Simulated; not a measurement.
**Sensitivity of the G0W0 gap of ZrS2 (2H monolayer)**

A base run on ZrS2 (2H monolayer), then changed inputs.

Calculated with an electronic-structure code; G0W0 on PBEsol, plane waves, PAW; PAW set soft_1.

## Step 1: The structure

The cell holds 3 atoms: 1 Zr and 2 S. Cell: a = 3.525 Å, b = 3.525 Å, c = 29.500 Å, α = 90.0°, β = 90.0°, γ = 120.0°. Vacuum lies along c.

The structure was relaxed with PBEsol. The runs that relaxed it are not among those shown. The Coulomb interaction is cut off across the vacuum.

## Step 2: The base run: 6×6×1 mesh, 286 empty bands, screening to 54 eV, PAW set soft_1 files

Now the one-shot GW correction: screening in the RPA, then the self-energy of the levels asked for. This step takes PAW set soft_1 files.

File input.yaml:

```yaml
crystal:
  lattice:
    - [3.5252198876, 0.0, 0.0]
    - [-1.7626099438, 3.0529299766, 0.0]
    - [0.0, 0.0, 29.5]
  atoms:
    - { symbol: Zr, position: [0.3333333333, 0.6666666667, 0.5] }
    - { symbol: S, position: [0.6666666667, 0.3333333333, 0.5531178447] }
    - { symbol: S, position: [0.6666666667, 0.3333333333, 0.4468821553] }
  periodic: [true, true, false]
kpoints:
  mp_grid: { grid: [6, 6, 1] }
hamiltonian:
  xc: pbesol
  pseudopotentials: { kind: paw, paw: { folder: soft_1 }, xc_functional: pbe }
scf:
  occupations: { method: fixed }
gw:
  n_empty_bands: 286
  ecut_chi: 54.0
  qp_bands: [v2, c2]
  qp_kpoints: band_edges
  screening: { model: contour_deformation }
```

On the command line:

```
> dft run input.yaml --threads 4 --pin off --max-ram 17510MiB --backend cpu --events-out ev --progress --plain --runs-dir out
```

Numbers of over 12 decimals in the logs are rounded to 6 here.

Log:

```text
Engine: dft, aarch64-unknown-linux-gnu
Pseudopotentials: kind: paw
Pseudopotential: Zr, paw, valence charge 12, recommended cutoff 420 eV (normal), soft_1/Zr.paw
Pseudopotential: S, paw, valence charge 6, recommended cutoff 420 eV (normal), soft_1/S.paw
Functional definition: PBEsol
  exchange = pbesol_x
  correlation = pbesol_c
Crystal: 3 atoms, lattice volume = 317.486 Å³
Basis set: ecut = 420 eV, 6153 PW (Γ)
Bands: 16, of which v1, the nominal top of the filled ones, is band 12 counted from 1 (11 counted from 0)
Symmetry: 12 space group operations
Space group: P-6m2 (ITA 187), of the structure as read, at distance tolerance 6.8e-5 Å
k-points: 7 of 36 (time reversal used)
Non-local potential: Zr, projectors of the file, l = 0: 3, l = 1: 2, l = 2: 2, l = 3: 1
Non-local potential: S, projectors of the file, l = 0: 2, l = 1: 2, l = 2: 1
PAW form: soft (Blöchl's): semilocal exchange-correlation on the pseudo side does not see the compensation charge
PAW frozen core: Zr, regenerated for the run's functional, and the local potential with it (the file was generated under x = pbe(κ = 0.804, μ = 0.219515), c = pbe(β = 0.066725))
PAW frozen core: S, regenerated for the run's functional, and the local potential with it (the file was generated under x = pbe(κ = 0.804, μ = 0.219515), c = pbe(β = 0.066725))
PAW one-centre angular grid: Zr, 590 points (default); XC on 64 Gauss nodes
PAW one-centre angular grid: S, 110 points (default); XC on 64 Gauss nodes
Initial density: superposition of atomic densities (neutral atoms: chi_scale 0, normalization atom)
Initial wavefunctions: pseudopotential atomic-orbital guess
Functional: x = pbesol(κ = 0.804, μ = 0.123457), c = pbesol(β = 0.046)
SCF iter   1: F=—  HF=-5903.358536 eV  |F-HF|=—  |Δ(HF+E_count)|=         —  Δρ=2.21e-2  dr2=2.48e0  ethr=3.10e-3  ⟨swp⟩=7.9  Hψ=806  notcnv=0  defer=7
preconditioner: auto → none  [insulator: Δε(μ)=1.579 eV  Ē_g=8.430 eV  n_scr=16 (ndim 8)  ℏωp=8.3 eV  f_vac=0.753  ε∞_Penn≈2.0]
SCF iter   2: F=—  HF=-5902.769431 eV  |F-HF|=—  |Δ(HF+E_count)|=   5.89e-1  Δρ=1.30e-2  dr2=1.06e0  ethr=3.10e-3  ⟨swp⟩=4.9  Hψ=407  notcnv=0  defer=9
SCF iter   3: F=—  HF=-5902.684989 eV  |F-HF|=—  |Δ(HF+E_count)|=   8.44e-2  Δρ=7.54e-3  dr2=5.53e-1  ethr=3.10e-3  ⟨swp⟩=5.0  Hψ=295  notcnv=0  defer=13
SCF iter   4: F=—  HF=-5902.598157 eV  |F-HF|=—  |Δ(HF+E_count)|=   8.68e-2  Δρ=3.88e-3  dr2=9.87e-2  ethr=2.31e-3  ⟨swp⟩=1.9  Hψ=185  notcnv=0  defer=11
SCF iter   5: F=—  HF=-5902.588903 eV  |F-HF|=—  |Δ(HF+E_count)|=   9.25e-3  Δρ=9.51e-4  dr2=3.88e-3  ethr=4.11e-4  ⟨swp⟩=3.7  Hψ=213  notcnv=0  defer=13
SCF iter   6: F=—  HF=-5902.588392 eV  |F-HF|=—  |Δ(HF+E_count)|=   5.10e-4  Δρ=3.58e-4  dr2=6.97e-4  ethr=1.62e-5  ⟨swp⟩=3.7  Hψ=258  notcnv=0  defer=13
[...]
Fermi energy:    -6.896906 eV
--- Per-component energies (eV) ---
  E_band       = -487.484780
  E_kinetic    = 527.472218
  E_local      = -29782.346383  (includes V_loc(G=0)·N_el)
  E_nonlocal   = 144.335756
  E_hartree    = 14542.687600
  E_xc         = -330.061892
  E_vxc        = -347.928683  (∫ρ·V_xc dr)
  E_paw        = -4094.058207  (= ΣΔE_a)
  E_vpaw       = -114.395846  (= ΣTr[D̂ρ^β])
  E_aug_tail   = -0.000024  (compensation charges beyond the density's cutoff)
  E_ewald      = 13089.093061
  E_core_change = 0.289620  (= ΣΔE_core)
  E_smearing   = -0.000000  (= −TS)
  E_closure    = -0.000000  (closes the sum)
  Σ components = -5902.588251   (vs F -5902.588251, Δ=0.00e0)
--- Band table (eV; the first three rows and the last of 7) ---
  k-point 0: bands = [... 8 lower, -8.4084, -7.4148, -7.4148, -7.1997, -4.4538, -2.9823, -2.9823, -2.8582]
  k-point 1: bands = [... 8 lower, -8.3221, -8.1442, -7.8373, -6.9198, -5.0505, -2.9917, -2.9555, -2.9141]
  k-point 2: bands = [... 8 lower, -9.3453, -8.4692, -7.6412, -7.1455, -5.9148, -2.9256, -2.5736, -2.2460]
  k-point 6: bands = [... 8 lower, -9.4261, -9.2160, -8.3230, -7.4526, -5.2564, -3.7120, -1.6330, -1.5293]
--- G₀W₀: contour deformation, 7 samples at zero and on the imaginary axis and 2 off it, 36 q-points, 286 empty bands' worth ---
  eigenvalues of the whole cell's RPA ε∞ on this k-mesh (on a slab, of 1 + 4πα/V) = 1.1657, 2.7586, 2.7586; static W/v taken at q = 0 is 0.555603
  gw.qp_kpoints: band_edges: 7 of 7 stored k-points solved, in 1 pass; an edge of the gap read off the rows below is read off those points alone
  `?` marks the rows in doubt; gw_qp.tsv's column doubts and the gw_qp event give each row's grounds
    ik  band        ε_KS         Σx   Σc(E_QP)       V_xc       Z   E_QP_lin       E_QP  E_QP is
     0    11     -7.4148   -18.2334     1.8822   -16.1072  0.7102    -7.6613    -7.6587  root
     0    12     -7.1997   -16.9621     2.3561   -14.1049  0.7031    -7.7150    -7.7007  root
     0    13     -4.4538    -9.6992    -4.6714   -15.2414  0.6948    -3.5126    -3.5829  root
     0    14     -2.9823   -11.4849    -4.0634   -16.6019  0.7303    -1.8463    -1.9287  root
     1    11     -7.8373   -18.1802     2.0745   -15.8398  0.6985    -8.1070    -8.1031  root
     1    12     -6.9198   -17.5071     2.2266   -14.8298  0.7094    -7.3805    -7.3706  root
     1    13     -5.0505   -10.0283    -4.3987   -15.3176  0.7082    -4.0905    -4.1599  root
     1    14     -2.9917   -11.0185    -4.6312   -16.6805  0.7360    -1.8561    -1.9608  root ?
     2    11     -7.6412   -18.0727     2.0920   -15.6406  0.7008    -7.9873    -7.9813  root
[...]
2    14     -2.9256   -11.0697    -5.1758   -17.3399  0.7176    -1.7205    -1.8311  root ?
[...]
3    14     -2.6535   -11.4719    -5.6776   -18.2831  0.7119    -1.3685    -1.5199  root ?
[...]
5    14     -2.9177   -10.5892    -5.5398   -17.1928  0.7275    -1.7270    -1.8539  root ?
     6    11     -8.3230   -17.7580     2.7515   -14.5646  0.6689    -8.7783    -8.7649  root
     6    12     -7.4526   -18.2655     2.4569   -15.4354  0.6892    -7.8336    -7.8258  root
     6    13     -5.2564   -10.0752    -4.4427   -15.4336  0.7143    -4.2728    -4.3407  root
     6    14     -3.7120    -9.9085    -5.4000   -16.3912  0.7712    -2.5484    -2.6293  root
[key lines of the parts left out:]
SCF converged after 10 iterations
Free energy (F): -5902.588251 eV
```

Elapsed: 1.7 min, on 4 threads of Arm Neoverse V1, shared host; peak memory 2.4 GiB.

Numbers from this step:

* bands summed: 298
* plane waves in the screening matrix: 275
* q-points in the mesh: 36
* G0W0 gap on the mesh: 2.208 eV
* k of the valence top: 0.1667, 0.1667, 0
* k of the conduction bottom: 0, -0.5, 0
* starting gap on the mesh: 0.9821 eV
* Z at the valence top: 0.7078
* Z at the conduction bottom: 0.7290
* least direct G0W0 gap on the computed points: 2.489 eV

The gap on the mesh goes from 0.98 eV to 2.21 eV, a correction of +1.23 eV, though a band edge has moved to another state.

## Step 3: Variant: frequency model

Edit input.yaml of step 2 so:

```diff
@@ -22,2 +22,2 @@
   qp_kpoints: band_edges
-  screening: { model: contour_deformation }
+  screening: { model: godby_needs }
```

Log:

```text
[...]
Crystal: 3 atoms, lattice volume = 317.486 Å³
Basis set: ecut = 420 eV, 6153 PW (Γ)
Bands: 16, of which v1, the nominal top of the filled ones, is band 12 counted from 1 (11 counted from 0)
[... 1 set-up line as in the run before ...]
[...]
k-points: 7 of 36 (time reversal used)
[...]
SCF iter   1: F=—  HF=-5903.358536 eV  |F-HF|=—  |Δ(HF+E_count)|=         —  Δρ=2.21e-2  dr2=2.48e0  ethr=3.10e-3  ⟨swp⟩=7.9  Hψ=806  notcnv=0  defer=7
[...]
SCF iter  10: F=-5902.588251 eV  HF=-5902.588251 eV  |F-HF|=3.15e-8  |Δ(HF+E_count)|=   1.36e-7  Δρ=4.60e-6  dr2=5.03e-8  ethr=4.17e-10  ⟨swp⟩=12.6  Hψ=830  notcnv=0
SCF 1 converged in 10 iterations: F = -5902.588251 eV  dr2 = 5.03e-8
[...]
NSCF: frozen V_eff on 7 k-points
G₀W₀ screening: q 1/7
[... further progress lines ...]
SCF converged after 10 iterations
Free energy (F): -5902.588251 eV
[...]
Internal energy: -5902.588251 eV  (E = F + TS)
E sigma→0 (E₀):  -5902.588251 eV
Fermi energy:    -6.896906 eV
[...]
--- Band table (eV; the first three rows and the last of 7) ---
  k-point 0: bands = [... 8 lower, -8.4084, -7.4148, -7.4148, -7.1997, -4.4538, -2.9823, -2.9823, -2.8582]
  k-point 1: bands = [... 8 lower, -8.3221, -8.1442, -7.8373, -6.9198, -5.0505, -2.9917, -2.9555, -2.9141]
  k-point 2: bands = [... 8 lower, -9.3453, -8.4692, -7.6412, -7.1455, -5.9148, -2.9256, -2.5736, -2.2460]
  k-point 6: bands = [... 8 lower, -9.4261, -9.2160, -8.3230, -7.4526, -5.2564, -3.7120, -1.6330, -1.5293]
--- G₀W₀: ω_p = 26.4604 eV, 36 q-points, 286 empty bands' worth ---
[...]
GN-PPA: 1022746/2940283 pairs with Re ω̃² < 0 across q-mesh
[...]
0    11     -7.4148   -18.2334     1.8611   -16.1072  0.7688    -7.6805    -7.6798  root
     0    12     -7.1997   -16.9621     2.2928   -14.1049  0.7689    -7.7669    -7.7640  root
     0    13     -4.4538    -9.6992    -4.4902   -15.2414  0.7783    -3.3915    -3.4018  root
     0    14     -2.9823   -11.4849    -3.9375   -16.6019  0.7837    -1.7905    -1.8028  root
     1    11     -7.8373   -18.1802     2.0302   -15.8398  0.7662    -8.1484    -8.1475  root
     1    12     -6.9198   -17.5071     2.1933   -14.8298  0.7682    -7.4059    -7.4038  root
     1    13     -5.0505   -10.0283    -4.2579   -15.3176  0.7765    -4.0117    -4.0191  root
     1    14     -2.9917   -11.0185    -4.4694   -16.6805  0.7746    -1.7812    -1.7992  root
[...]
6    11     -8.3230   -17.7580     2.6419   -14.5646  0.7627    -8.8769    -8.8744  root
     6    12     -7.4526   -18.2655     2.4027   -15.4354  0.7602    -7.8821    -7.8799  root
     6    13     -5.2564   -10.0752    -4.3140   -15.4336  0.7809    -4.2015    -4.2121  root
     6    14     -3.7120    -9.9085    -5.2816   -16.3912  0.7779    -2.4998    -2.5109  root
```

Run time: 1.8 min. Hardware: 4 threads; peak memory 2.4 GiB.

The G0W0 gap on the mesh is 2.281 eV.

Against the base:

| setting | base | variant |
| --- | --- | --- |
| frequency model | contour deformation | plasmon pole |

| quantity | variant | base |
| --- | --- | --- |
| starting gap on the mesh | 0.982 | 0.982 |
| G0W0 gap on the mesh | 2.281 | 2.208 |
| least direct G0W0 gap on the computed points | 2.603 | 2.489 |
| Z at the valence top | 0.766 | 0.708 |
| Z at the conduction bottom | 0.785 | 0.729 |

## Step 4: What came out

- base: 2.21 eV, 1.7 min
- frequency model: 2.28 eV, 1.8 min

Frequency model: the gap moves by +0.07 eV. All runs here use a coarse mesh and modest cutoffs; they test settings and are not final values. The mesh in the plane is coarse for a sheet; gap and any exciton binding can still move on denser ones. The many-body steps are scalar-relativistic: spin-orbit coupling is not in them.

[Paths, hosts, dates, memory and timing lines, banners, echoed tables and standing remarks are left out of the program output.]

[Logs are printed without paths, hosts, clocks, repeated set-up lines and the standing remarks that a program may print on its own settings, such as how far it seeks lower states.]

[Runs of the session that timed out or met a known fault of the program may be left out.]

[Cells called generated may have been cut or substituted from an entry of the Crystallography Open Database or the Materials Project.]

[Hosts, paths, dates, database ids (printed as entryN), source tags and the programs' standing remarks are cut or masked in the printed files.]
